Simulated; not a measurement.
# Calculated records

Some values are withheld and marked by numbers in brackets.

## Angle-resolved view of the (001) face of hcp Ti (6-atom slab)

The cell holds 6 atoms: 6 Ti. Cell: a = 2.951 Å, b = 2.951 Å, c = 25.708 Å, α = 90.0°, β = 90.0°, γ = 60.0°. It derives from Ti. How the cell was made: stoichiometric; both faces alike; layers: 6.; then relaxed. Regions: L1, 1 atom (1 Ti); L2, 1 atom (1 Ti); L3, 1 atom (1 Ti); mid, 1 atom (1 Ti); rest, 2 atoms (2 Ti). Vacuum lies along c.

```xyz
6
Lattice="2.9510 0.0000 0.0000 1.4755 2.5556 0.0000 0.0000 0.0000 25.7081" Properties=species:S:1:pos:R:3
Ti    0.0000    0.0000   18.4453
Ti    2.9510    1.7038   16.3312
Ti    0.0000    0.0000   14.0249
Ti    2.9510    1.7038   11.6832
Ti    0.0000    0.0000    9.3769
Ti    2.9510    1.7038    7.2628
```

| Quantity | Value |
| --- | --- |
| method | DFT, PBEsol, plane-wave PAW, scalar-relativistic; PAW set soft_1 |
| program | unnamed code |
| settings of one run | cutoff 420 eV, 18×18×1 k-mesh, Fermi-Dirac occupations, smearing width 0.05 eV, photon energies (21.2, 40.8, 1486.7, 2150, 5414.7) eV, gaussian fwhm 0.1 eV, lorentzian fwhm at zero 0.2 eV, lorentzian slope 0.08 eV per eV, sample temperature 20 K, light unpolarised, analyser angle 45 deg from the beam (unpolarised) or the polarisation (linear), emission gaussian fwhm 0.2 eV, DOS method Gaussian, spectral half width 0.08 eV, supercell matrix ([1, 0, 0], [0, 1, 0], [0, 0, 1]), primitive lattice ([2.951, 0.0, 0.0], [1.4755, 2.555641, 0.0], [0.0, 0.0, 25.708092]) Å, paw, PAW set soft 1 |
| cost | 2 runs, 17 s in all on 4 threads of Intel Xeon Platinum 8488C (Sapphire Rapids), shared host (the runs of this entry) |
| notes | The program’s warnings: xc potential rough in thin density. |
| work function | [1] |
| states held at the top | 0.12 eV at K (49 % on each face); 0.12 eV at K (49 % on each face); -1.65 eV at K (48 % on each face) |
| Ti 3d centre of the filled part above −10 eV, from the plotted curve, layer 1 | -1.17 eV |
| Ti 3d centre of the filled part above −10 eV, from the plotted curve, layer 3 | -1.34 eV |
| Ti 3d centre of the filled part above −10 eV, from the plotted curve, middle | -1.34 eV |

Fill in the bracketed values.

[1] work function (Ti): 4.44 eV. The Fermi level of the (001) face of hcp Ti (6-atom slab) lies 4.44 eV below the vacuum.

[Logs are printed without paths, hosts, clocks, repeated set-up lines and the standing remarks that a program may print on its own settings, such as how far it seeks lower states.]

[Hosts, paths, dates, database ids (printed as entryN), source tags and the programs' standing remarks are cut or masked in the printed files.]

[Maps of the electrostatic potential energy from the program leave out the sawtooth potential of an applied field or a dipole correction, so their vacuum need not be flat; work functions include it.]
